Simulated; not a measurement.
# H-SiC-H chair bilayer (AB) in a perpendicular field

Wanted: the out-of-plane response of the H-SiC-H chair bilayer (AB). A positive field points along +c.

Main program and level: unnamed code; plane-wave DFT, PBEsol-D3(BJ), built-in PAW, in the first sound run; inputs show where later runs differ.

## (1) Starting point

The cell holds 8 atoms: 4 H, 2 C and 2 Si. Cell: a = 3.086 Å, b = 3.086 Å, c = 26.527 Å, α = 90.0°, β = 90.0°, γ = 120.0°. Regions: layer 1: H-SiC-H chair, 4 atoms (2 H, 1 C and 1 Si); layer 2: H-SiC-H chair, 4 atoms (2 H, 1 C and 1 Si). Vacuum lies along c.

## (2) Relaxing the slab

The starting cell is a guess, so the in-plane lattice and the atoms are relaxed first, with the slab cut off from its images along the normal. The program lengthens the vector along the normal by itself, so c and the volume that it reports differ from the typed ones.

File input.yaml:

```yaml
crystal:
  lattice:
    - [3.0855, 0.0, 0.0]
    - [-1.54275, 2.6721213834, 0.0]
    - [0.0, 0.0, 26.5266666667]
  atoms:
    - { symbol: H, position: [0.6666666667, 0.3333333333, 0.3392812264] }
    - { symbol: C, position: [0.6666666667, 0.3333333333, 0.3796179945] }
    - { symbol: Si, position: [0.3333333333, 0.6666666667, 0.4031163609] }
    - { symbol: H, position: [0.3333333333, 0.6666666667, 0.4566473988] }
    - { symbol: H, position: [0.0, 0.0, 0.5433526012] }
    - { symbol: C, position: [0.0, 0.0, 0.5836893692] }
    - { symbol: Si, position: [0.6666666667, 0.3333333333, 0.6071877356] }
    - { symbol: H, position: [0.6666666667, 0.3333333333, 0.6607187736] }
  periodic: [true, true, false]
kpoints:
  mp_grid: { grid: [12, 12, 1] }
hamiltonian:
  xc: pbesol
  dispersion: d3bj
scf:
  occupations: { method: fermi_dirac, width: 0.05 }
  convergence: { dr2_threshold: 1.0e-09 }
relax:
  f_tol: 0.004
  max_steps: 90
  cell: {}
output:
  write_potential: true
  write_density: true
  volumetric_format: npy
```

Run with:

```
$ dft run input.yaml --threads 4 --pin off --max-ram 6144MiB --backend cpu --events-out ev --progress --plain --runs-dir out
```

Numbers of over 12 decimals in the logs are rounded to 6 here.

What it wrote:

```text
Warning: crystal.periodic: the lattice vector that does not repeat stood 0.000° off the slab's normal, 26.527 Å along it as the deck builds it. The run solves the slab on a vector along the normal, 40.853 Å long, with every atom where it was (on the deck's vector they left 18.00 Å outside them, and the widest stretch free of ions among them is 2.30 Å). A fractional position that the run reports is one of the run's ce [...]
Warning: relax.cell: scf.convergence.dr2_threshold = 1e-9 eV is looser than the 2.33074848958e-10 eV advised for a relaxation that steers and ends on the stress (1e-10 eV for each atom of the cell: 8, times the square of relax.cell.stress_2d_tol = 0.05 N/m over 18.5 Å (the atoms' height at the walk's start and 5 Å past either face), 2.699e-2 GPa, over a crystal's default 0.05). What an SCF threshold leaves in a stress goes as its square root, and in the free energy as the threshold itself, and one threshold admits the most on a small cell: [figures from the program's tests cut] Set scf.convergence.dr2_threshold to 2.33074848958e-10 eV or tighter. [rest of the remark cut]
crystal.periodic: the lattice vector that does not repeat stood 0.000° off the slab's normal, 26.527 Å along it as the deck builds it. The run solves the slab on a vector along the normal, 40.853 Å long, with every atom where it was (on the deck's vector they left 18.00 Å outside them, and the widest stretch free of ions among them is 2.30 Å). A fractional position that the run reports is one of the run's cell, which [...]
Engine: dft, aarch64-unknown-linux-gnu
Pseudopotentials: kind: paw
Pseudopotential: H, paw, valence charge 1, recommended cutoff 420 eV (normal), H.paw
Pseudopotential: C, paw, valence charge 4, recommended cutoff 420 eV (normal), C.paw
Pseudopotential: Si, paw, valence charge 4, recommended cutoff 420 eV (normal), Si.paw
Functional definition: PBEsol
  exchange = pbesol_x
  correlation = pbesol_c
Crystal: 8 atoms, lattice volume = 336.829 Å³
Basis set: ecut = 420 eV, 6545 PW (Γ), exchange–correlation on 48×48×576 points (8 copies of the dense FFT grid, shifted against one another)
Bands: 18, of which v1, the nominal top of the filled ones, is band 10 counted from 1 (9 counted from 0)
Symmetry: 6 space group operations
Space group: P3m1 (ITA 156), of the structure as read, at distance tolerance 7.0e-5 Å
k-points: 19 of 144 (time reversal used)
Non-local potential: H, projectors of the file, l = 0: 2, l = 1: 1
Non-local potential: C, projectors of the file, l = 0: 2, l = 1: 2, l = 2: 1
Non-local potential: Si, projectors of the file, l = 0: 2, l = 1: 2, l = 2: 2
PAW form: soft (Blöchl's): semilocal exchange-correlation on the pseudo side does not see the compensation charge
PAW frozen core: C, regenerated for the run's functional, and the local potential with it (the file was generated under x = pbe(κ = 0.804, μ = 0.219515), c = pbe(β = 0.066725))
PAW frozen core: Si, regenerated for the run's functional, and the local potential with it (the file was generated under x = pbe(κ = 0.804, μ = 0.219515), c = pbe(β = 0.066725))
PAW one-centre angular grid: H, 110 points (default); XC on 64 Gauss nodes
PAW one-centre angular grid: C, 110 points (default); XC on 64 Gauss nodes
PAW one-centre angular grid: Si, 110 points (default); XC on 64 Gauss nodes
Initial density: superposition of atomic densities (neutral atoms: chi_scale 0, normalization atom), corrected by the library's trained network
Initial wavefunctions: pseudopotential atomic-orbital guess
Functional: x = pbesol(κ = 0.804, μ = 0.123457), c = pbesol(β = 0.046)
SCF iter   1: F=—  HF=-1800.277132 eV  |F-HF|=—  |Δ(HF+E_count)|=         —  Δρ=2.94e-3  dr2=4.26e-2  ethr=1.77e-3  ⟨swp⟩=12.6  Hψ=3455  notcnv=0  defer=11
preconditioner: auto → Resta (q_TF=auto, 1.704 Å⁻¹)  ε∞=1.6  [insulator: Δε(μ)=3.112 eV  Ē_g=11.789 eV  σ=0.050 eV  W_gap=1.00  n_scr=22 (ndim 8)  ℏωp=9.0 eV  f_vac=0.721  D(μ)=0.00/eV (n_scr^D=0)  ε∞_Penn≈1.6  vacuum switching on, ρ_ref=1.0e-2 e/Å³]
SCF iter   2: F=—  HF=-1800.268050 eV  |F-HF|=—  |Δ(HF+E_count)|=   9.08e-3  Δρ=1.07e-3  dr2=7.80e-3  ethr=2.13e-4  ⟨swp⟩=4.1  Hψ=812  notcnv=0  defer=45
SCF iter   3: F=—  HF=-1800.266935 eV  |F-HF|=—  |Δ(HF+E_count)|=   1.11e-3  Δρ=4.84e-4  dr2=1.11e-3  ethr=3.90e-5  ⟨swp⟩=3.9  Hψ=706  notcnv=0  defer=45
SCF iter   4: F=—  HF=-1800.266780 eV  |F-HF|=—  |Δ(HF+E_count)|=   1.55e-4  Δρ=1.36e-4  dr2=6.62e-5  ethr=5.57e-6  ⟨swp⟩=3.1  Hψ=834  notcnv=0  defer=41
SCF iter   5: F=—  HF=-1800.266755 eV  |F-HF|=—  |Δ(HF+E_count)|=   2.55e-5  Δρ=5.31e-5  dr2=3.08e-5  ethr=3.31e-7  ⟨swp⟩=3.3  Hψ=572  notcnv=0  defer=41
SCF iter   6: F=—  HF=-1800.266750 eV  |F-HF|=—  |Δ(HF+E_count)|=   4.89e-6  Δρ=1.37e-5  dr2=7.12e-7  ethr=1.54e-7  ⟨swp⟩=2.5  Hψ=453  notcnv=0  defer=41
SCF iter   7: F=—  HF=-1800.266793 eV  |F-HF|=—  |Δ(HF+E_count)|=   4.30e-5  Δρ=3.88e-6  dr2=4.07e-8  ethr=3.56e-9  ⟨swp⟩=3.1  Hψ=599  notcnv=0  defer=41
SCF iter   8: F=—  HF=-1800.266793 eV  |F-HF|=—  |Δ(HF+E_count)|=   8.55e-8  Δρ=1.49e-6  dr2=2.39e-8  ethr=2.04e-10  ⟨swp⟩=2.7  Hψ=533  notcnv=0  defer=41
SCF iter   9: F=-1800.266793 eV  HF=-1800.266793 eV  |F-HF|=2.37e-10  |Δ(HF+E_count)|=   3.48e-9  Δρ=3.64e-7  dr2=5.64e-10  ethr=5.00e-12  ⟨swp⟩=10.1  Hψ=2572  notcnv=0
SCF 1 converged in 9 iterations: F = -1800.266793 eV  dr2 = 5.64e-10
  greatest PAW one-centre occupation: 0.647 electrons in one spin orbital (limit 2), on the C atom at site 5 (counted from 0), in its partial waves of l = 0
relax step   1: F+E_penalty+E_count = -1800.26679283 eV  Δ(F+E_penalty+E_count) = +0.000e0 eV  max|allowed force component| = 2.302e0 eV/Å  Δτ_max = 0.0000 Å  P = -0.433 N/m  Ω = 336.829 Å³  fix = [c, alpha, beta]  reactions: c -0.000 N/m  (9 SCF iters, accepted)
Crystal: 8 atoms, lattice volume = 340.571 Å³
Basis set: ecut = 420 eV, 6629 PW (Γ), exchange–correlation on 48×48×576 points (8 copies of the dense FFT grid, shifted against one another)
Initial density: handed on by an earlier stage of this run
Initial wavefunctions: those handed on with the density
SCF iter   1: F=—  HF=-1800.682949 eV  |F-HF|=—  |Δ(HF+E_count)|=         —  Δρ=1.80e-2  dr2=1.02e0  ethr=3.10e-3  ⟨swp⟩=12.1  Hψ=2788  notcnv=0  defer=2
preconditioner: auto → Resta (q_TF=auto, 1.701 Å⁻¹)  ε∞=1.6  [insulator: Δε(μ)=2.391 eV  Ē_g=11.588 eV  σ=0.050 eV  W_gap=1.00  n_scr=22 (ndim 8)  ℏωp=9.0 eV  f_vac=0.747  D(μ)=0.00/eV (n_scr^D=0)  ε∞_Penn≈1.6  vacuum switching on, ρ_ref=9.7e-3 e/Å³]
[...]
relax step   5: F+E_penalty+E_count = -1800.50047724 eV  Δ(F+E_penalty+E_count) = -1.995e-4 eV  max|allowed force component| = 4.509e-3 eV/Å  Δτ_max = 0.0123 Å  P = -0.029 N/m  Ω = 338.488 Å³  energy of the carried Pulay correction = -6.620e-4 eV  fix = [c, alpha, beta]  reactions: c -0.000 N/m  (8 SCF iters, accepted)
[...]
relax step   6: F+E_penalty+E_count = -1800.50051079 eV  Δ(F+E_penalty+E_count) = -3.356e-5 eV  max|allowed force component| = 9.256e-4 eV/Å  Δτ_max = 0.0023 Å  P = -0.001 N/m  Ω = 338.417 Å³  energy of the carried Pulay correction = -6.338e-4 eV  fix = [c, alpha, beta]  reactions: c -0.000 N/m  (7 SCF iters, accepted)
Initial wavefunctions: pseudopotential atomic-orbital guess (no wavefunctions were taken with the density)
iter 1 solved again at ethr=1.02e-6 eV; its pass at ethr=3.10e-3 eV (dr2=2.03e-4 eV) is discarded
SCF iter   1: F=—  HF=-1800.500455 eV  |F-HF|=—  |Δ(HF+E_count)|=         —  Δρ=3.33e-5  dr2=1.16e-7  ethr=1.02e-6  ⟨swp⟩=4.5  Hψ=4732  notcnv=0
eigensolver tolerance schedule: the retry pair's looser diagonalisation over-reported the residual by 1755.19 of it (diagonalisation noise at 1.36 of the residual, at the tolerance the schedule requests for it); recorded, not acted on — ethr = c·dr2/N_el stays at c = 1.0e-1
preconditioner: auto → Resta (q_TF=auto, 1.703 Å⁻¹)  ε∞=1.6  [insulator: Δε(μ)=2.145 eV  Ē_g=11.454 eV  σ=0.050 eV  W_gap=1.00  n_scr=22 (ndim 8)  ℏωp=9.0 eV  f_vac=0.743  D(μ)=0.00/eV (n_scr^D=0)  ε∞_Penn≈1.6  vacuum switching on, ρ_ref=9.5e-3 e/Å³]
SCF iter   2: F=—  HF=-1800.500891 eV  |F-HF|=—  |Δ(HF+E_count)|=   4.35e-4  Δρ=1.67e-5  dr2=3.43e-8  ethr=5.79e-10  ⟨swp⟩=4.7  Hψ=932  notcnv=0
SCF iter   3: F=—  HF=-1800.501121 eV  |F-HF|=—  |Δ(HF+E_count)|=   2.30e-4  Δρ=2.84e-6  dr2=2.45e-8  ethr=1.72e-10  ⟨swp⟩=2.8  Hψ=711  notcnv=0
iter 4 met the thresholds in force, and the SCF goes on: an eigenvalue changes by 23.09 meV, over its tolerance of 1.08 meV (output.eigenvalues, Limitations)
SCF iter   4: F=-1800.501135 eV  HF=-1800.501133 eV  |F-HF|=1.67e-6  |Δ(HF+E_count)|=   1.20e-5  Δρ=7.15e-7  dr2=9.12e-10  ethr=5.00e-12  ⟨swp⟩=18.7  Hψ=3622  notcnv=0
iter 5 met the thresholds in force, and the SCF goes on: an eigenvalue changes by 3.71 meV, over its tolerance of 1.08 meV (output.eigenvalues, Limitations)
SCF iter   5: F=-1800.501135 eV  HF=-1800.501134 eV  |F-HF|=3.35e-7  |Δ(HF+E_count)|=   1.33e-6  Δρ=2.23e-7  dr2=1.59e-10  ethr=4.56e-12  ⟨swp⟩=11.8  Hψ=2654  notcnv=0
Mixer restart at iter 5: flushing history
SCF iter   6: F=-1800.501135 eV  HF=-1800.501135 eV  |F-HF|=1.08e-9  |Δ(HF+E_count)|=   3.35e-7  Δρ=2.36e-7  dr2=1.20e-9  ethr=1.00e-12  ⟨swp⟩=2.9  Hψ=563  notcnv=0  κ⁻¹=1.0e0(r=1)
SCF iter   7: F=-1800.501135 eV  HF=-1800.501135 eV  |F-HF|=1.82e-11  |Δ(HF+E_count)|=  2.38e-10  Δρ=4.40e-8  dr2=1.60e-11  ethr=1.00e-12  ⟨swp⟩=9.6  Hψ=2455  notcnv=0
SCF 7 converged in 7 iterations: F = -1800.501135 eV  dr2 = 1.60e-11
relax step   7: F+E_penalty+E_count = -1800.50113460 eV  Δ(F+E_penalty+E_count) = -6.238e-4 eV  max|allowed force component| = 1.071e-3 eV/Å  Δτ_max = 0.0000 Å  P = +0.002 N/m  Ω = 338.417 Å³  fix = [c, alpha, beta]  reactions: c +0.000 N/m  stress off target by 2.31e-3 N/m on what of the cell is left free  SCF on the basis re-selected at this cell (its energy is not comparable with the rows above)  (7 SCF iters)
basis re-selected at this cell: Δ(F+E_penalty+E_count) = -6.238e-4 eV, ΔP = +0.003 N/m vs the last step (what re-selecting the basis moved, of the pressure what is left beyond the Pulay correction that the steps carried, after the strain that the cell walked since its last selection, with what the two solves' SCF thresholds leave and, on support functions, any second-order correction that the steps lacked; it is no m [...]
WARN: The output density's exchange-correlation potential varies sharply where the density is thin. Do not read a vacuum level from v_tot or v_xc, or from such a field of the output density. On a cell that repeats whose density bears no net charge and no dipole along the vacuum's axis use v_es (v_loc + v_h of the components); under efield.dipole_correction with no amplitude use v_es + v_field, which holds any externa [...]
SCF converged after 7 iterations
an eigenvalue changed by more than its tolerance at an iteration that met the thresholds in force, so the SCF went on 2 times, its first undamped step at iteration 5: the last check found none over its tolerance
Free energy (F): -1800.501135 eV
Harris-Foulkes:  -1800.501135 eV  (|F-HF|=1.82e-11)
Internal energy: -1800.501135 eV  (E = F + TS)
E sigma→0 (E₀):  -1800.501135 eV
Fermi energy:    -3.441141 eV
--- Per-component energies (eV) ---
  E_band       = -212.070725
  E_kinetic    = 321.670372
  E_local      = -32433.125038  (includes V_loc(G=0)·N_el)
  E_nonlocal   = 111.620380
  E_hartree    = 16035.184429
  E_xc         = -242.311125
  E_vxc        = -261.123641  (∫ρ·V_xc dr)
  E_paw        = -1191.014321  (= ΣΔE_a)
  E_vpaw       = -21.476804  (= ΣTr[D̂ρ^β])
  E_aug_tail   = -0.004998  (compensation charges beyond the density's cutoff)
  E_ewald      = 15597.964855
  E_disp       = -0.591011  (pairwise vdW)
  E_core_change = 0.105322  (= ΣΔE_core)
  E_smearing   = -0.000000  (= −TS)
  E_closure    = 0.000000  (closes the sum)
  Σ components = -1800.501135   (vs F -1800.501135, Δ=0.00e0)
--- Forces (eV/Å), atoms counted from 1 ---
  atom   1  H      0.00000000    -0.00000000     0.00105694
  atom   2  C     -0.00000000     0.00000000    -0.00000983
  atom   3  Si     0.00000000    -0.00000000    -0.00041314
  atom   4  H      0.00000000     0.00000000    -0.00061763
  atom   5  H     -0.00000000    -0.00000000     0.00107056
  atom   6  C      0.00000000     0.00000000    -0.00002382
  atom   7  Si     0.00000000    -0.00000000    -0.00044058
  atom   8  H      0.00000000     0.00000000    -0.00062490
  max |Σ_I F_I| component: 2.41e-6 eV/Å
--- 2D stress c σ (N/m, compression-positive) ---
        0.002309      -0.000000      -0.000000
        0.000000       0.002309       0.000000
       -0.000000       0.000000       0.000000
  P = ½ c Tr σ = 0.0023 N/m
--- Band table (eV; the first three rows and the last of 19) ---
  k-point 0: bands = [... 6 lower, -6.1592, -6.1592, -4.5274, -4.5274, -2.3570 (-2.3572°), -1.4072, -0.5482, -0.2626, ... 4 higher]
  k-point 1: bands = [... 6 lower, -6.6285, -6.3087, -5.0918, -4.6769, -2.2322 (-2.2323°), -1.2652, -0.4104, 0.0798, ... 4 higher]
  k-point 2: bands = [... 6 lower, -6.6754, -6.6542, -6.2910, -5.0438, -1.8770 (-1.8771°), -0.8447, -0.1170, 0.0788, ... 4 higher]
  k-point 18: bands = [... 6 lower, -9.2312, -8.5151, -8.2750, -6.6095, -1.2051, 0.3357, 0.6903, 1.2439, ... 4 higher]
  ° read free of the cell's end (the report's vacuum.weakly_bound_levels)
--- Relaxed structure (6 steps of the walk, 6 accepted, 1 SCFs on fresh bases) ---
  F+E_penalty+E_count = -1800.50113460 eV   max|allowed force component| = 1.071e-3 eV/Å   (the final SCF, on the basis selected at the relaxed cell)
  cell:  # Å, volume = 338.4173 Å³
    - [3.092767, 0, 0]
    - [-1.546384, 2.678415, 0]
    - [0, 0, 40.853333]
  atoms:
    - { symbol: H, position: [0.666667, 0.333333, 0.228123] }
    - { symbol: C, position: [0.666667, 0.333333, 0.255288] }
    - { symbol: Si, position: [0.333333, 0.666667, 0.269439] }
    - { symbol: H, position: [0.333333, 0.666667, 0.306170] }
    - { symbol: H, position: [-3.861671140448533e-17, -4.163336342344337e-17, 0.343683] }
    - { symbol: C, position: [-3.699061294172257e-17, -4.1633363423443364e-17, 0.370832] }
    - { symbol: Si, position: [0.666667, 0.333333, 0.384921] }
    - { symbol: H, position: [0.666667, 0.333333, 0.421667] }
```

Run time: 27 s. Hardware: 4 threads of Arm Neoverse V1, shared host; peak memory 0.61 GiB.

Relaxation path:

```tsv
step	energy less that of the first step (eV)	largest force component (eV/Å)	volume (Å³)
1	0.0000	2.3021	336.83
2	-0.1935	0.5932	340.57
3	-0.2328	0.1154	338.69
4	-0.2335	0.0173	338.75
5	-0.2337	0.0045	338.49
6	-0.2337	0.0009	338.42
7*	-0.2343	0.0011	338.42
```

Relaxation steps marked * repeat the geometry before them on a plane-wave basis chosen anew for their cell, so energy and pressure can jump there.

Forces are held to the 6 operations that the run works with; a distortion that breaks them can't arise in this run.

```tsv
cell as run	before	after	change
a (Å)	3.086	3.093	+0.2 %
b (Å)	3.086	3.093	+0.2 %
```

The atoms that moved most (Å, along periodic axes as changes of fractional coordinates times the final cell, across vacuum about the mean position):

```tsv
atom	dx	dy	dz	length
H4	0.000	0.000	0.395	0.395
Si7	0.000	0.000	-0.381	0.381
H5	0.000	0.000	-0.373	0.373
C2	0.000	0.000	0.359	0.359
C6	0.000	0.000	-0.334	0.334
H1	0.000	0.000	0.320	0.320
Si3	0.000	0.000	0.314	0.314
H8	0.000	0.000	-0.300	0.300
```

Final coordinates:

```cif
data_structure
_symmetry_space_group_name_H-M 'P 1'
_symmetry_Int_Tables_number 1
_cell_length_a 3.0928
_cell_length_b 3.0928
_cell_length_c 40.8533
_cell_angle_alpha 90.000
_cell_angle_beta 90.000
_cell_angle_gamma 120.000
_cell_volume 338.42
loop_
_atom_site_label
_atom_site_type_symbol
_atom_site_fract_x
_atom_site_fract_y
_atom_site_fract_z
_atom_site_occupancy
H1 H 0.66667 0.33333 0.22812 1
C2 C 0.66667 0.33333 0.25529 1
Si3 Si 0.33333 0.66667 0.26944 1
H4 H 0.33333 0.66667 0.30617 1
H5 H 0.00000 0.00000 0.34368 1
C6 C 0.00000 0.00000 0.37083 1
Si7 Si 0.66667 0.33333 0.38492 1
H8 H 0.66667 0.33333 0.42167 1
```

This step gave:

| Property | Result |
| --- | --- |
| gap on the k-mesh | 2.170 eV |

The lattice constant a goes from 3.086 to 3.093 Å.

(Continued in part 2 of 4.)

[Logs are printed without paths, hosts, clocks, repeated set-up lines and the standing remarks that a program may print on its own settings, such as how far it seeks lower states.]

[Hosts, paths, dates, database ids (printed as entryN), source tags and the programs' standing remarks are cut or masked in the printed files.]

[Maps of the electrostatic potential energy from the program leave out the sawtooth potential of an applied field or a dipole correction, so their vacuum need not be flat; planar profiles and work functions include it.]
